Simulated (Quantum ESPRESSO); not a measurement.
# CrPbO3: which magnetic order is lowest, part 2 of 3

A self-consistent run ends on one state, which hangs on the start. Several orders of CrPbO3 are started in Quantum ESPRESSO and their energies compared.

Quantum ESPRESSO 7.5; PBEsol with U = 3.5 eV on Cr d (ortho-atomic projectors); plane waves with GBRV 1.5 PBEsol potentials, no spin-orbit coupling.

So far, absolute magnetization (μB): step 2 (start 1: ferro +) 3.42.

### 3. Run 2 (antiferro q=(0,0,1/2) +−)

The cell is doubled to 10 atoms to hold this order. The wavevector q is in fractions of the reciprocal vectors of the crystal's primitive cell, as the cells of these inputs are built from it; moments change sign between cells as cos(2π q·R).

pw.in

```
&CONTROL
  calculation = 'scf'
  prefix = 'pwscf'
  outdir = './tmp'
  pseudo_dir = './pseudo'
  disk_io = 'nowf'
/
&SYSTEM
  ibrav = 0
  celldm(1) = 8
  nat = 10
  ntyp = 4
  ecutwfc = 40
  ecutrho = 280
  nbnd = 60
  occupations = 'smearing'
  smearing = 'fd'
  degauss = 0.00367493
  nspin = 2
  starting_magnetization(1) = 0.2143
  starting_magnetization(2) = -0.2143
  starting_magnetization(3) = 0
  starting_magnetization(4) = 0
/
&ELECTRONS
  conv_thr = 2d-08
  electron_maxstep = 150
  mixing_beta = 0.3
/
ATOMIC_SPECIES
Cr1    51.9961 cr_pbesol_v1.5.uspp.F.UPF
Cr2    51.9961 cr_pbesol_v1.5.uspp.F.UPF
Pb    207.2000 pb_pbesol_v1.uspp.F.UPF
O      15.9990 o_pbesol_v1.2.uspp.F.UPF
CELL_PARAMETERS alat
   0.9475086788874    0.0000000000000    0.0000000000000
   0.0000000000000    0.9475086788874    0.0000000000000
   0.0000000000000    0.0000000000000    1.8950173577747
ATOMIC_POSITIONS crystal
Cr1     0.0000000000    0.0000000000    0.0000000000
Cr2     0.0000000000    0.0000000000    0.5000000000
Pb      0.5000000000    0.5000000000    0.2500000000
Pb      0.5000000000    0.5000000000    0.7500000000
O       0.0000000000    0.0000000000    0.2500000000
O       0.0000000000    0.0000000000    0.7500000000
O       0.0000000000    0.5000000000    0.0000000000
O       0.0000000000    0.5000000000    0.5000000000
O       0.5000000000    0.0000000000    0.0000000000
O       0.5000000000    0.0000000000    0.5000000000
K_POINTS automatic
6 6 3 0 0 0
HUBBARD {ortho-atomic}
U Cr1-3d 3.5000
U Cr2-3d 3.5000
```

The run is started by

```console
$ OMP_NUM_THREADS=1 mpirun -n 4 pw.x -nk 4 -in pw.in > pw.out
```

The program printed:

```text
[banner, memory and clock lines left out]
Program PWSCF v.7.5 starts

     Message from routine setup:
     using ibrav=0 with symmetry is DISCOURAGED, use correct ibrav instead

     bravais-lattice index     =            0
     lattice parameter (alat)  =       8.0000  a.u.
     unit-cell volume          =     871.0630 (a.u.)^3
     number of atoms/cell      =           10
     number of atomic types    =            4
     number of electrons       =        92.00
     number of Kohn-Sham states=           60
     kinetic-energy cutoff     =      40.0000  Ry
     charge density cutoff     =     280.0000  Ry
     scf convergence threshold =      2.0E-08
     mixing beta               =       0.3000
     number of iterations used =            8  plain     mixing
     Exchange-correlation= SLA  PW   PSX  PSC
                           (   1   4  10   8   0   0   0)
     Hubbard projectors: ortho-atomic
     Hubbard parameters of DFT+U (Dudarev formulation) in eV:
     U(Cr1-3d) =  3.5000
     U(Cr2-3d) =  3.5000

     Internal variables: lda_plus_u =T, lda_plus_u_kind = 0

     Internal variables: orbital_resolved =F, hub_pot_fix =F, apply_U = F

     celldm(1)=   8.000000  celldm(2)=   0.000000  celldm(3)=   0.000000
     celldm(4)=   0.000000  celldm(5)=   0.000000  celldm(6)=   0.000000

     crystal axes: (cart. coord. in units of alat)
               a(1) = (   0.947509   0.000000   0.000000 )
               a(2) = (   0.000000   0.947509   0.000000 )
               a(3) = (   0.000000   0.000000   1.895017 )

     reciprocal axes: (cart. coord. in units 2 pi/alat)
               b(1) = (  1.055399  0.000000  0.000000 )
               b(2) = (  0.000000  1.055399  0.000000 )
               b(3) = (  0.000000  0.000000  0.527700 )

     PseudoPot. # 1 for Cr read from file:
     cr_pbesol_v1.5.uspp.F.UPF
     Pseudo is Ultrasoft + core correction, Zval = 14.0

     PseudoPot. # 2 for Cr read from file:
     cr_pbesol_v1.5.uspp.F.UPF
     Pseudo is Ultrasoft + core correction, Zval = 14.0

     PseudoPot. # 3 for Pb read from file:
     pb_pbesol_v1.uspp.F.UPF
     Pseudo is Ultrasoft + core correction, Zval = 14.0

     PseudoPot. # 4 for O  read from file:
     o_pbesol_v1.2.uspp.F.UPF
     Pseudo is Ultrasoft + core correction, Zval =  6.0

     atomic species   valence    mass     pseudopotential
     Cr1              14.00    51.99610     Cr( 1.00)
     Cr2              14.00    51.99610     Cr( 1.00)
     Pb               14.00   207.20000     Pb( 1.00)
     O                 6.00    15.99900     O ( 1.00)

     Starting magnetic structure
     atomic species   magnetization
     Cr1             0.214
     Cr2            -0.214
     Pb              0.000
     O               0.000

     16 Sym. Ops., with inversion, found

   Cartesian axes

     site n.     atom                  positions (alat units)
         1        Cr1    tau(   1) = (   0.0000000   0.0000000   0.0000000  )
         2        Cr2    tau(   2) = (   0.0000000   0.0000000   0.9475087  )
         3        Pb     tau(   3) = (   0.4737543   0.4737543   0.4737543  )
         4        Pb     tau(   4) = (   0.4737543   0.4737543   1.4212630  )
         5        O      tau(   5) = (   0.0000000   0.0000000   0.4737543  )
         6        O      tau(   6) = (   0.0000000   0.0000000   1.4212630  )
         7        O      tau(   7) = (   0.0000000   0.4737543   0.0000000  )
         8        O      tau(   8) = (   0.0000000   0.4737543   0.9475087  )
         9        O      tau(   9) = (   0.4737543   0.0000000   0.0000000  )
        10        O      tau(  10) = (   0.4737543   0.0000000   0.9475087  )

     number of k points=    20  Fermi-Dirac smearing, width (Ry)=  0.0037
                       cart. coord. in units 2pi/alat
        k(    1) = (   0.0000000   0.0000000   0.0000000), wk =   0.0092593
        k(    2) = (   0.0000000   0.0000000   0.1758999), wk =   0.0185185
        k(    3) = (   0.0000000   0.1758999   0.0000000), wk =   0.0370370
        k(    4) = (   0.0000000   0.1758999   0.1758999), wk =   0.0740741
        k(    5) = (   0.0000000   0.3517998   0.0000000), wk =   0.0370370
        [... 15 further k-points ...]

     Dense  grid:    69001 G-vectors     FFT dimensions: (  45,  45,  81)

     Smooth grid:    29657 G-vectors     FFT dimensions: (  32,  32,  64)

     Check: negative core charge=   -0.000005
     Generating pointlists ...
     new r_m :   0.1954 (alat units)  1.5634 (a.u.) for type    1
     new r_m :   0.1954 (alat units)  1.5634 (a.u.) for type    2
     new r_m :   0.2764 (alat units)  2.2110 (a.u.) for type    3
     new r_m :   0.1954 (alat units)  1.5634 (a.u.) for type    4

     Initial potential from superposition of free atoms

     starting charge      89.9957, renormalised to      92.0000

     negative rho (up, down):  1.704E-02 1.690E-02

     STARTING HUBBARD OCCUPATIONS:

     =================== HUBBARD OCCUPATIONS ===================
     ------------------------ ATOM    1 ------------------------
     Tr[ns(  1)] (up, down, total) =   3.40000  0.00000  3.40000
     Atomic magnetic moment for atom   1 =   3.40000
     [... lines left out ...]
     ------------------------ ATOM    2 ------------------------
     Tr[ns(  2)] (up, down, total) =   0.00000  3.40000  3.40000
     Atomic magnetic moment for atom   2 =  -3.40000
     [... lines left out ...]
     Number of occupied Hubbard levels =    6.8000

     Atomic wfc used for Hubbard projectors are orthogonalized

     Starting wfcs are   62 randomized atomic wfcs

     Self-consistent Calculation

     iteration #  1     ecut=    40.00 Ry     beta= 0.30
     Davidson diagonalization with overlap
     ethr =  1.00E-02,  avg # of iterations =  2.0

     =================== HUBBARD OCCUPATIONS ===================
     ------------------------ ATOM    1 ------------------------
     Tr[ns(  1)] (up, down, total) =   2.71728  0.40232  3.11960
     Atomic magnetic moment for atom   1 =   2.31495
     [... lines left out ...]
     ------------------------ ATOM    2 ------------------------
     Tr[ns(  2)] (up, down, total) =   0.40233  2.71706  3.11939
     Atomic magnetic moment for atom   2 =  -2.31474
     [... lines left out ...]
     Number of occupied Hubbard levels =    6.2390

     negative rho (up, down):  1.643E-02 1.579E-02

     total energy              =    -870.94562292 Ry
     estimated scf accuracy    <       3.39744291 Ry

     total magnetization       =     0.00 Bohr mag/cell
     absolute magnetization    =     5.06 Bohr mag/cell

     iteration #  2     ecut=    40.00 Ry     beta= 0.30
     Davidson diagonalization with overlap
     ethr =  3.69E-03,  avg # of iterations =  2.0

     negative rho (up, down):  1.604E-02 1.540E-02

     total energy              =    -871.22178914 Ry
     estimated scf accuracy    <       3.58637239 Ry

     total magnetization       =    -0.00 Bohr mag/cell
     absolute magnetization    =     6.50 Bohr mag/cell

     [... further iterations left out ...]

     iteration # 20     ecut=    40.00 Ry     beta= 0.30
     Davidson diagonalization with overlap
     ethr =  1.21E-10,  avg # of iterations =  2.4

     negative rho (up, down):  1.689E-02 1.750E-02

     total energy              =    -871.72797487 Ry
     estimated scf accuracy    <       0.00000003 Ry

     total magnetization       =     0.00 Bohr mag/cell
     absolute magnetization    =     6.21 Bohr mag/cell

     iteration # 21     ecut=    40.00 Ry     beta= 0.30
     Davidson diagonalization with overlap
     ethr =  2.95E-11,  avg # of iterations =  2.4

     negative rho (up, down):  1.689E-02 1.750E-02

     Magnetic moment per site  (integrated on atomic sphere of radius R)
     atom   1 (R=0.195)  charge= 10.8362  magn=  2.2299
     atom   2 (R=0.195)  charge= 10.8350  magn= -2.2296
     atom   3 (R=0.276)  charge= 11.2576  magn= -0.0000
     atom   4 (R=0.276)  charge= 11.2576  magn= -0.0000
     atom   5 (R=0.195)  charge=  5.3962  magn=  0.0000
     atom   6 (R=0.195)  charge=  5.3962  magn=  0.0000
     atom   7 (R=0.195)  charge=  5.3888  magn= -0.1691
     atom   8 (R=0.195)  charge=  5.3881  magn=  0.1691
     atom   9 (R=0.195)  charge=  5.3888  magn= -0.1691
     atom  10 (R=0.195)  charge=  5.3881  magn=  0.1691

     End of self-consistent calculation

     =================== HUBBARD OCCUPATIONS ===================
     ------------------------ ATOM    1 ------------------------
     Tr[ns(  1)] (up, down, total) =   3.35714  0.67817  4.03531
     Atomic magnetic moment for atom   1 =   2.67896
     [... lines left out ...]
     ------------------------ ATOM    2 ------------------------
     Tr[ns(  2)] (up, down, total) =   0.67819  3.35718  4.03537
     Atomic magnetic moment for atom   2 =  -2.67898
     [... lines left out ...]
     Number of occupied Hubbard levels =    8.0707

     [... lines left out ...]
     the Fermi energy is     9.5590 ev

!    total energy              =    -871.72797489 Ry
     estimated scf accuracy    <       0.00000002 Ry
     smearing contrib. (-TS)   =      -0.00511860 Ry
     internal energy E=F+TS    =    -871.72285629 Ry

     The total energy is F=E-TS. E is the sum of the following terms:
     one-electron contribution =    -271.29756811 Ry
     hartree contribution      =     193.00230917 Ry
     xc contribution           =    -213.08326693 Ry
     ewald contribution        =    -580.67357942 Ry
     Hubbard energy            =       0.32924900 Ry

     total magnetization       =     0.00 Bohr mag/cell
     absolute magnetization    =     6.21 Bohr mag/cell

     convergence has been achieved in  21 iterations
```

It took 63 s on 4 MPI ranks of Intel Xeon Platinum 8488C (Sapphire Rapids), shared host; peak memory 0.91 GiB.

Spin moment in the atom's sphere by atom:

```csv
atom,spin moment in the atom's sphere (μB)
Cr1,2.23
Cr2,-2.23
Pb3,0.00
Pb4,0.00
O5,0.00
O6,0.00
O7,-0.17
O8,0.17
O9,-0.17
O10,0.17
```

Read from the output:

```
smearing term TS       : 0.06964 eV
magnetization          : 0 μB
absolute magnetization : 6.215 μB
final state            : antiferromagnetic
```

Spin density in the ac plane at fractional y = 0.000, with atoms of Cr and O within 0.2 Å of it.

Values in e/Å³, 24 rows by 14 columns, each cell a mean:
```
 2.5  1.4  0.2  0.0  0.0 -0.1 -0.2 -0.3 -0.2  0.0  0.0  0.1  0.8  2.5
 0.4  0.6  0.2  0.1  0.0  0.0 -0.1 -0.1  0.0  0.0  0.0  0.2  0.5  0.5
 0.1  0.1  0.1  0.0  0.0  0.0  0.0  0.0  0.0  0.0  0.0  0.1  0.1  0.1
 0.0  0.0  0.0  0.0  0.0  0.0  0.0  0.0  0.0  0.0  0.0  0.0  0.0  0.0
 0.0  0.0  0.0  0.0  0.0  0.0  0.0  0.0  0.0  0.0  0.0  0.0  0.0  0.0
 0.0  0.0  0.0  0.0  0.0  0.0  0.0  0.0  0.0  0.0  0.0  0.0  0.0  0.0
 0.0  0.0  0.0  0.0  0.0  0.0  0.0  0.0  0.0  0.0  0.0  0.0  0.0  0.0
 0.0  0.0  0.0  0.0  0.0  0.0  0.0  0.0  0.0  0.0  0.0  0.0  0.0  0.0
 0.0  0.0  0.0  0.0  0.0  0.0  0.0  0.0  0.0  0.0  0.0  0.0  0.0  0.0
-0.1 -0.2 -0.1  0.0  0.0  0.0  0.0  0.0  0.0  0.0  0.0 -0.1 -0.2 -0.1
-0.8 -0.9 -0.3 -0.1  0.0  0.1  0.1  0.1  0.1  0.0  0.0 -0.2 -0.7 -1.0
-2.9 -1.2 -0.2  0.0  0.0  0.1  0.3  0.3  0.2  0.0  0.0 -0.1 -0.7 -2.7
-2.5 -1.4 -0.2  0.0  0.0  0.1  0.2  0.3  0.2  0.0  0.0 -0.1 -0.8 -2.5
-0.4 -0.6 -0.2 -0.1  0.0  0.0  0.1  0.1  0.0  0.0  0.0 -0.2 -0.5 -0.5
-0.1 -0.1 -0.1  0.0  0.0  0.0  0.0  0.0  0.0  0.0  0.0 -0.1 -0.1 -0.1
 0.0  0.0  0.0  0.0  0.0  0.0  0.0  0.0  0.0  0.0  0.0  0.0  0.0  0.0
 0.0  0.0  0.0  0.0  0.0  0.0  0.0  0.0  0.0  0.0  0.0  0.0  0.0  0.0
 0.0  0.0  0.0  0.0  0.0  0.0  0.0  0.0  0.0  0.0  0.0  0.0  0.0  0.0
 0.0  0.0  0.0  0.0  0.0  0.0  0.0  0.0  0.0  0.0  0.0  0.0  0.0  0.0
 0.0  0.0  0.0  0.0  0.0  0.0  0.0  0.0  0.0  0.0  0.0  0.0  0.0  0.0
 0.0  0.0  0.0  0.0  0.0  0.0  0.0  0.0  0.0  0.0  0.0  0.0  0.0  0.0
 0.1  0.2  0.1  0.0  0.0  0.0  0.0  0.0  0.0  0.0  0.0  0.1  0.2  0.1
 0.8  0.9  0.3  0.1  0.0 -0.1 -0.1 -0.1 -0.1  0.0  0.0  0.2  0.7  1.0
 2.9  1.2  0.2  0.0  0.0 -0.1 -0.3 -0.3 -0.2  0.0  0.0  0.1  0.6  2.7
```
Columns run along a (4.0 Å), rows up along c (8.0 Å). Atoms in or near the plane, at fractional coordinates: Cr at (0.00, 0.00), Cr at (0.00, 0.50), O at (0.00, 0.25), O at (0.00, 0.75), O at (0.50, 0.00), O at (0.50, 0.50).

Valence density in the ac plane at fractional y = 0.000, with atoms of Cr and O within 0.2 Å of it. It is the smooth field of the valence electrons, not physical close to the nuclei.

Values in e/Å³, 24 rows by 14 columns, each cell a mean:
```
12  9  2  1  1  3  6  6  4  1  1  1  6 13
 5  3  1  0  0  1  2  2  1  1  0  1  2  4
 1  1  0  0  0  0  0  1  0  0  0  0  0  1
 1  1  0  0  0  0  0  0  0  0  0  0  1  1
 3  2  1  0  0  0  0  0  0  0  0  1  2  3
 7  4  1  0  0  0  0  0  0  0  0  1  3  6
 6  4  1  0  0  0  0  0  0  0  0  1  3  6
 2  1  1  0  0  0  0  0  0  0  0  0  1  2
 1  1  0  0  0  0  0  0  0  0  0  0  0  1
 1  1  0  0  0  0  1  1  1  0  0  0  1  1
 8  4  1  0  1  2  3  3  2  1  0  1  3  7
 9 10  2  1  1  3  6  7  4  1  1  1  7 12
12  9  2  1  1  3  6  6  4  1  1  1  6 13
 5  3  1  0  0  1  2  2  1  1  0  1  2  4
 1  1  0  0  0  0  0  1  0  0  0  0  0  1
 1  1  0  0  0  0  0  0  0  0  0  0  1  1
 4  2  1  0  0  0  0  0  0  0  0  1  2  3
 7  4  1  0  0  0  0  0  0  0  0  1  3  6
 6  4  1  0  0  0  0  0  0  0  0  1  3  6
 2  1  1  0  0  0  0  0  0  0  0  0  1  2
 1  1  0  0  0  0  0  0  0  0  0  0  0  1
 1  1  0  0  0  0  1  1  1  0  0  0  1  1
 8  4  1  0  1  2  3  3  2  1  0  1  3  7
 9 10  2  1  1  3  6  7  4  1  1  1  7 12
```
Columns run along a (4.0 Å), rows up along c (8.0 Å). Atoms in or near the plane, at fractional coordinates: Cr at (0.00, 0.00), Cr at (0.00, 0.50), O at (0.00, 0.25), O at (0.00, 0.75), O at (0.50, 0.00), O at (0.50, 0.50).

(Part 2 of 3 ends here.)

[Logs and program files are shortened in this print: banners, set-up blocks, solver, clock and traceback lines can be left out without a mark of their own.]

[Logs are printed without paths, hosts, clocks, repeated set-up lines and the standing remarks that a program may print on its own settings, such as how far it seeks lower states.]

[Hosts, paths, dates, database ids (printed as entryN), source tags and the programs' standing remarks are cut or masked in the printed files.]

[Where a cell is said to come from a database of computed structures, the database is the Materials Project.]
